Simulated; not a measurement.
# GaN: zinc blende against rock salt under pressure

Which form of GaN has the lower enthalpy, and does pressure change the order? Both are relaxed at the same set pressures.

Calculated with an electronic-structure code, PBEsol, PAW files of the set soft_1, cutoff 600 eV, Fermi–Dirac smearing 0.02 eV, k-mesh 11×11×11, no spin polarisation, no spin-orbit coupling.

The rock salt cell takes smearing 0.02 eV and a 11×11×11 mesh.

Near zero pressure the zinc blende cell (F-43m, 2 atoms) is a = 3.1807 Å, b = 3.1807 Å, c = 3.1807 Å, α = 60.00°, β = 60.00°, γ = 60.00°; the rock salt cell (Fm-3m, 2 atoms) is a = 2.9841 Å, b = 2.9841 Å, c = 2.9841 Å, α = 60.00°, β = 60.00°, γ = 60.00°.

| P (GPa) | V, zinc blende (Å³) | V, rock salt (Å³) | ΔE (meV) | ΔH = ΔE + PΔV (meV) |
| --- | --- | --- | --- | --- |
| −4 | 23.268 | 19.129 | 842.1 | 945.5 |
| 5 | 22.188 | 18.407 | 841.6 | 723.6 |
| 10 | 21.690 | 18.065 | 834.3 | 608.1 |
| 15 | 21.244 | 17.753 | 823.8 | 497.1 |
| 20 | 20.840 | 17.467 | 811.1 | 390.0 |
| 30 | 20.135 | 16.960 | 780.3 | 185.9 |

Values are for a formula unit, differences are rock salt less zinc blende, and 1 GPa Å³ = 6.2415 meV. **Question.** Give ΔH at 0 GPa, a row left out above, and the pressure at which the two forms cross, if they do.

Least squares with ΔH = h0 + h1 P + h2 P² gives h0 = 845.4 meV, h1 = −24.54 meV/GPa and h2 = 0.086 meV/GPa². Since dH/dP = V, the slope should equal ΔV: −3.965 Å³ × 6.2415 = −24.74 meV/GPa at 0 GPa. At 0 GPa the fit gives 845.4 meV. The run itself gives 844.4 meV, so the estimate misses by 1.0 meV; the fitted rows themselves lie up to 1.2 meV off the law.

ΔH keeps its sign from -4 to 30 GPa, so the zinc blende form stays lower over the range; the rock salt form is denser and gains with pressure. This compares two forms alone, at zero temperature, without vibrations or barriers; other forms may lie lower. At this level the wurtzite form lies below both at 0 GPa.

Wall times in the study that this comes from, which may hold more runs than are used here (PBEsol, GaN, cutoff 600 eV), on shared hosts:

| run | atoms | k-mesh | hardware | runs | wall time |
| --- | --- | --- | --- | --- | --- |
| cell relaxation | 2 | 11×11×11 | 4 threads of Arm Neoverse V1 | 2 | 3 to 3.7 s each |
| cell relaxation and bands | 2 | 11×11×11 | 4 threads of Arm Neoverse V1 | 14 | 2 to 6.4 s each |
| cell relaxation and bands | 4 | 10×10×6 | 4 threads of Intel Xeon Platinum 8559C (Emerald Rapids) | 1 | 7.2 s |
